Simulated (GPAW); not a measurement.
**InBi (honeycomb monolayer): sheet polarisability**

Aim: the sheet polarisability of InBi (honeycomb monolayer), with and without local fields.

Main program and level: GPAW 26.7.0; LDA and many-body steps on it, plane waves.

**1. The structure**

The cell holds 2 atoms: 1 In and 1 Bi. Cell: a = 4.657 Å, b = 4.657 Å, c = 11.400 Å, α = 90.0°, β = 90.0°, γ = 120.0°. Vacuum lies along c.

Structure file:

```
In Bi
1.0
     4.65696    0.00000    0.00000
    -2.32848    4.03304    0.00000
     0.00000    0.00000   11.40000
In Bi
1 1
Cartesian
  0.0000 2.6887 5.2932
  2.3285 1.3443 6.1071
```

The structure was relaxed with LDA. The runs that relaxed it are not among those shown. Spin-orbit coupling is left out unless a step names it.

**2. Empty states on the mesh, 12×12×1 mesh, 284 bands**

This step: GPAW 26.7.0; DFT, LDA, plane waves, PAW.

The sums over transitions need many empty states on a uniform mesh; this step solves for them.

Contents of run.py:

```python
import json
import numpy as np
from gpaw.mpi import world
from gpaw import GPAW

calc = GPAW('gs.gpw').fixed_density(kpts={'size': (12, 12, 1), 'gamma': True},
    nbands=331,
    convergence={'bands': 284},
    txt='nscf.txt')
calc.write('full.gpw', mode='all')
res = {}
kpts = calc.get_ibz_k_points()
res['kpts'] = kpts
res['eigenvalues'] = [calc.get_eigenvalues(kpt=k) for k in range(len(kpts))]
res['n_electrons'] = calc.get_number_of_electrons()

if world.rank == 0:
    with open('result.json', 'w') as f:
        json.dump(res, f, default=lambda x: x.tolist())
```

Run with:

```sh
$ mpirun -n 4 gpaw python run.py
```

Numbers of over 12 decimals in the logs are rounded to 6 here.

What it wrote:

```text
Diagonalizing LCAO Hamiltonian
Converting LCAO to pw mode
convergence criteria:
- Maximum integral of absolute [eigenst]ate change: 4e-08 eV^2 / valence electron
maximum number of iterations: 100

SCF iterations
|iter     |     time |      energy | eigst |  dens |
|iter:   1|  |             | +4.46 |       |
|iter:   2|  |             | +3.27 |       |
|iter:   3|  |             | +2.16 |       |
[...]
|iter:  16|  |             | -7.07 |       |
|iter:  17|  |             | -7.36 |       |
|iter:  18|  |             | -7.62c|       |
SCF steps: 18
  __  _  _
 | _ |_)|_||  |
 |__||  | ||/\| - 26.7.0

Input parameters:
  mode=PW(ecut=450.000000),
  convergence={'bands': 284},
  gpts=array([24, 24, 56]),
  kpts=MonkhorstPack(size=(12, 12, 1), gamma=True),
  maxiter=100,
  nbands=331,
  occupations=Occupations(name='fermi-dirac', width=0.001, fixmagmom=False),
  parallel={},
  xc=XC(name='LDA')
# Writing to full.gpw (mode='all')
  [... matrices ...]

timing:  # [seconds]
  Total: 0.121  # ━━━━━━━━━━━━━━━━━━━━━━━━━━━━━━━━━━━━━━━━━━━━━━━━━━━━━━━━━━━
```

Run time: 4.9 min. Hardware: 4 MPI ranks of Arm Neoverse V2, shared host; peak memory 1.6 GiB; 20 min of CPU time.

Numbers from this step:

| Property | Result |
| --- | --- |
| gap | 0.1866 eV |
| k of the valence top | 0, 0, 0 |
| k of the conduction bottom | 0, 0, 0 |
| least direct gap | 0.1866 eV |
| k points computed | 19 |
| lowest point of the top converged band, above the valence top | 66.4379 eV |

On this mesh the gap is 0.187 eV.

**3. RPA response**

The response function is computed on a frequency grid, with local fields up to the given cutoff.

This step: linear response, RPA, on LDA, plane waves, PAW.

Contents of run.py:

```python
import json
import numpy as np
from gpaw.mpi import world
from gpaw.response.df import DielectricFunction

df = DielectricFunction('full.gpw',
    ecut=50,
    nbands=284,
    eta=0.2,
    frequencies={'type': 'nonlinear', 'domega0': 0.05, 'omega2': 10.0},
    intraband=False,
    truncation='2D',
    txt='df.txt')
res = {'optical': {}, 'eels': []}
for d in 'x':
    y0, y = df.get_polarizability(direction=d, xc='RPA', filename=None)
    res['optical'][d] = [y0.real, y0.imag, y.real, y.imag]
res['w'] = df.get_frequencies()
for q_c in [[0.0833333333, 0, 0], [0.25, 0, 0], [0.5, 0, 0], [0.75, 0, 0], [1.25, 0, 0]]:
    res['eels'].append(df.get_eels_spectrum(q_c=q_c, xc='RPA', filename=None))

if world.rank == 0:
    with open('result.json', 'w') as f:
        json.dump(res, f, default=lambda x: x.tolist())
```

Run with:

```sh
$ mpirun -n 4 gpaw python run.py
```

What it wrote:

```text
Using integrator: PointIntegrator
NonLinearFrequencyDescriptor(from 0.000 to 91.452 eV, 383 points)
Nonperiodic BCs:  [False False  True]
Using integrator: PointIntegrator
NonLinearFrequencyDescriptor(from 0.000 to 91.452 eV, 383 points)
Nonperiodic BCs:  [False False  True]

Calculating chi0 body with:
    Ground state adapter containing:
    Number of spins: 1
    Number of kpoints: 144
    Number of irreducible kpoints: 19
    Number of completely occupied states: 14
    Number of partially occupied states: 14
    Occupied states memory: 6.890625 M / cpu

    Linear response parametrization:
    q_c: [0.0, 0.0, 0.0]
    Number of frequency points: 383
    Planewave cutoff: 50.0
    Number of bands: 284
    Number of planewaves: 175
    Broadening (eta): 0.2
    comm.size: 4
    kncomm.size: 4
    blockcomm.size: 1

    Memory estimate of potentially large arrays:
        chi0_wGG: 178.976059 M / cpu
Integrating chi0 body.

Symmetries of q_c:
    Direct symmetries (Uq -> q): 6
    Indirect symmetries (TUq -> q): 6
In total 12 allowed symmetries.

  [... matrices ...]
19 groups of equivalent kpoints. 86.805556% reduction.

Integral kind: spectral function

Calculating chi0 optical extensions with:
    Ground state adapter containing:
    Number of spins: 1
    Number of kpoints: 144
    Number of irreducible kpoints: 19
    Number of completely occupied states: 14
    Number of partially occupied states: 14
    Occupied states memory: 6.890625 M / cpu

    Linear response parametrization:
    Number of frequency points: 383
    Planewave cutoff: 50.0
    Number of bands: 284
    Number of planewaves: 175
    Broadening (eta): 0.2
Integrating chi0 head and wings.

Symmetries of q_c:
    Direct symmetries (Uq -> q): 6
    Indirect symmetries (TUq -> q): 6
In total 12 allowed symmetries.

  [... matrices ...]
19 groups of equivalent kpoints. 86.805556% reduction.

Integral kind: spectral function wings

Calculating chi0 body with:
    Ground state adapter containing:
    Number of spins: 1
    Number of kpoints: 144
    Number of irreducible kpoints: 19
    Number of completely occupied states: 14
    Number of partially occupied states: 14
    Occupied states memory: 6.890625 M / cpu

    Linear response parametrization:
    q_c: [0.0833333333, 0.0, 0.0]
    Number of frequency points: 383
    Planewave cutoff: 50.0
    Number of bands: 284
    Number of planewaves: 175
    Broadening (eta): 0.2
    comm.size: 4
    kncomm.size: 4
    blockcomm.size: 1

    Memory estimate of potentially large arrays:
        chi0_wGG: 178.976059 M / cpu
Integrating chi0 body.

Symmetries of q_c:
    Direct symmetries (Uq -> q): 2
    Indirect symmetries (TUq -> q): 0
In total 2 allowed symmetries.

  [... matrices ...]
78 groups of equivalent kpoints. 45.833333% reduction.

Integral kind: spectral function

[... 4 further calls ...]
```

Run time: 2.8 min. Hardware: 4 MPI ranks; peak memory 3.5 GiB.

This step gave:

- static polarisability of the sheet (Å): 81.72
- the same without local fields: 84.35

The static value is 81.72.

The Im polarisability of the sheet has structure finer than the step of the table below, so its rows give means over 1 eV, whole bins alone (the curve runs from 0 to 39.8 eV). Peaks (eV: height): xx, no local fields 0.2: 59.8; xx, local fields 0.2: 58.7.

RPA, broadening 0.2 eV. Im polarisability of the sheet against photon energy; means over each step:

```
photon energy (eV)  xx, no local fields (Å)  xx, local fields (Å)
                 1                     8.72                  8.19
                 2                     7.48                  6.51
                 3                     5.32                  4.87
                 4                     3.40                  3.09
                 5                     1.84                  1.69
                 6                     1.02                  1.01
                 7                    0.611                 0.667
                 8                    0.318                 0.352
                 9                    0.226                 0.236
                10                    0.150                 0.146
                11                    0.145                 0.118
                12                    0.135                 0.113
                13                   0.0936                0.0908
                14                   0.0779                0.0702
                15                   0.0941                0.0800
                16                   0.0983                0.0919
                17                   0.0806                0.0752
                18                   0.0623                0.0591
                19                   0.0671                0.0579
                20                   0.0669                0.0619
                21                   0.0468                0.0486
                22                   0.0420                0.0383
                23                   0.0659                0.0510
                24                   0.0798                0.0753
                25                   0.0558                0.0561
                26                   0.0546                0.0513
                27                   0.0587                0.0557
                28                   0.0540                0.0534
                29                   0.0507                0.0501
                30                   0.0473                0.0457
                31                   0.0466                0.0443
                32                   0.0453                0.0436
                33                   0.0446                0.0422
                34                   0.0460                0.0437
                35                   0.0406                0.0405
                36                   0.0345                0.0334
                37                   0.0381                0.0359
                38                   0.0374                0.0356
                39                   0.0380                0.0358
```

**4. RPA response, local-field cutoff (12×12×1 mesh, 284 bands, screening to 5 eV, broadening 0.2 eV)**

Changes to run.py since step 3:

```diff
@@ -6,3 +6,3 @@
 df = DielectricFunction('full.gpw',
-    ecut=50,
+    ecut=5,
     nbands=284,
@@ -18,3 +18,3 @@
 res['w'] = df.get_frequencies()
-for q_c in [[0.0833333333, 0, 0], [0.25, 0, 0], [0.5, 0, 0], [0.75, 0, 0], [1.25, 0, 0]]:
+for q_c in [[0.5, 0, 0]]:
     res['eels'].append(df.get_eels_spectrum(q_c=q_c, xc='RPA', filename=None))
```

Run with:

```sh
$ mpirun -n 4 gpaw python run.py
```

What it wrote:

```text
Using integrator: PointIntegrator
NonLinearFrequencyDescriptor(from 0.000 to 91.452 eV, 383 points)
Nonperiodic BCs:  [False False  True]
Using integrator: PointIntegrator
NonLinearFrequencyDescriptor(from 0.000 to 91.452 eV, 383 points)
Nonperiodic BCs:  [False False  True]

Calculating chi0 body with:
    Ground state adapter containing:
    Number of spins: 1
    Number of kpoints: 144
    Number of irreducible kpoints: 19
    Number of completely occupied states: 14
    Number of partially occupied states: 14
    Occupied states memory: 6.890625 M / cpu

    Linear response parametrization:
    q_c: [0.0, 0.0, 0.0]
    Number of frequency points: 383
    Planewave cutoff: 5.0
    Number of bands: 284
    Number of planewaves: 5
    Broadening (eta): 0.2
    comm.size: 4
    kncomm.size: 4
    blockcomm.size: 1

    Memory estimate of potentially large arrays:
        chi0_wGG: 0.146103 M / cpu
Integrating chi0 body.

Symmetries of q_c:
    Direct symmetries (Uq -> q): 6
    Indirect symmetries (TUq -> q): 6
In total 12 allowed symmetries.

  [... matrices ...]
19 groups of equivalent kpoints. 86.805556% reduction.

Integral kind: spectral function

Calculating chi0 optical extensions with:
    Ground state adapter containing:
    Number of spins: 1
    Number of kpoints: 144
    Number of irreducible kpoints: 19
    Number of completely occupied states: 14
    Number of partially occupied states: 14
    Occupied states memory: 6.890625 M / cpu

    Linear response parametrization:
    Number of frequency points: 383
    Planewave cutoff: 5.0
    Number of bands: 284
    Number of planewaves: 5
    Broadening (eta): 0.2
Integrating chi0 head and wings.

Symmetries of q_c:
    Direct symmetries (Uq -> q): 6
    Indirect symmetries (TUq -> q): 6
In total 12 allowed symmetries.

  [... matrices ...]
19 groups of equivalent kpoints. 86.805556% reduction.

Integral kind: spectral function wings

Calculating chi0 body with:
    Ground state adapter containing:
    Number of spins: 1
    Number of kpoints: 144
    Number of irreducible kpoints: 19
    Number of completely occupied states: 14
    Number of partially occupied states: 14
    Occupied states memory: 6.890625 M / cpu

    Linear response parametrization:
    q_c: [0.5, 0.0, 0.0]
    Number of frequency points: 383
    Planewave cutoff: 5.0
    Number of bands: 284
    Number of planewaves: 6
    Broadening (eta): 0.2
    comm.size: 4
    kncomm.size: 4
    blockcomm.size: 1

    Memory estimate of potentially large arrays:
        chi0_wGG: 0.210388 M / cpu
Integrating chi0 body.

Symmetries of q_c:
    Direct symmetries (Uq -> q): 2
    Indirect symmetries (TUq -> q): 2
In total 4 allowed symmetries.

  [... matrices ...]
43 groups of equivalent kpoints. 70.138889% reduction.

Integral kind: spectral function
```

The job ended after 35 s (4 MPI ranks; peak memory 1.8 GiB; 2.3 min of CPU time).

This step gave:

| Quantity | Value |
| --- | --- |
| static polarisability of the sheet (Å) | 84.35 |
| the same without local fields | 84.35 |

The static value is 84.35.

**5. RPA response, fewer bands (12×12×1 mesh, 16 bands, screening to 50 eV, broadening 0.2 eV)**

Changes to run.py since step 4:

```diff
@@ -6,4 +6,4 @@
 df = DielectricFunction('full.gpw',
-    ecut=5,
-    nbands=284,
+    ecut=50,
+    nbands=16,
     eta=0.2,
@@ -18,3 +18,3 @@
 res['w'] = df.get_frequencies()
-for q_c in [[0.5, 0, 0]]:
+for q_c in []:
     res['eels'].append(df.get_eels_spectrum(q_c=q_c, xc='RPA', filename=None))
```

Run with:

```sh
$ mpirun -n 4 gpaw python run.py
```

What it wrote:

```text
Using integrator: PointIntegrator
NonLinearFrequencyDescriptor(from 0.000 to 26.575 eV, 254 points)
Nonperiodic BCs:  [False False  True]
Using integrator: PointIntegrator
NonLinearFrequencyDescriptor(from 0.000 to 26.575 eV, 254 points)
Nonperiodic BCs:  [False False  True]

Calculating chi0 body with:
    Ground state adapter containing:
    Number of spins: 1
    Number of kpoints: 144
    Number of irreducible kpoints: 19
    Number of completely occupied states: 14
    Number of partially occupied states: 14
    Occupied states memory: 6.890625 M / cpu

    Linear response parametrization:
    q_c: [0.0, 0.0, 0.0]
    Number of frequency points: 254
    Planewave cutoff: 50.0
    Number of bands: 16
    Number of planewaves: 175
    Broadening (eta): 0.2
    comm.size: 4
    kncomm.size: 4
    blockcomm.size: 1

    Memory estimate of potentially large arrays:
        chi0_wGG: 118.694305 M / cpu
Integrating chi0 body.

Symmetries of q_c:
    Direct symmetries (Uq -> q): 6
    Indirect symmetries (TUq -> q): 6
In total 12 allowed symmetries.

  [... matrices ...]
19 groups of equivalent kpoints. 86.805556% reduction.

Integral kind: spectral function

Calculating chi0 optical extensions with:
    Ground state adapter containing:
    Number of spins: 1
    Number of kpoints: 144
    Number of irreducible kpoints: 19
    Number of completely occupied states: 14
    Number of partially occupied states: 14
    Occupied states memory: 6.890625 M / cpu

    Linear response parametrization:
    Number of frequency points: 254
    Planewave cutoff: 50.0
    Number of bands: 16
    Number of planewaves: 175
    Broadening (eta): 0.2
Integrating chi0 head and wings.

Symmetries of q_c:
    Direct symmetries (Uq -> q): 6
    Indirect symmetries (TUq -> q): 6
In total 12 allowed symmetries.

  [... matrices ...]
19 groups of equivalent kpoints. 86.805556% reduction.

Integral kind: spectral function wings
```

Wall time 4.5 s (4 MPI ranks); peak memory 1.9 GiB.

Numbers from this step:

```
static polarisability of the sheet (Å) : 80.77
the same without local fields          : 83.87
```

[end of part 1 of 2]

[Paths, hosts, dates, memory and timing lines, banners, echoed tables and standing remarks are left out of the program output.]

[Logs are printed without paths, hosts, clocks, repeated set-up lines and the standing remarks that a program may print on its own settings, such as how far it seeks lower states.]

[Runs of the session that timed out or met a known fault of the program may be left out.]

[Hosts, paths, dates, database ids (printed as entryN), source tags and the programs' standing remarks are cut or masked in the printed files.]
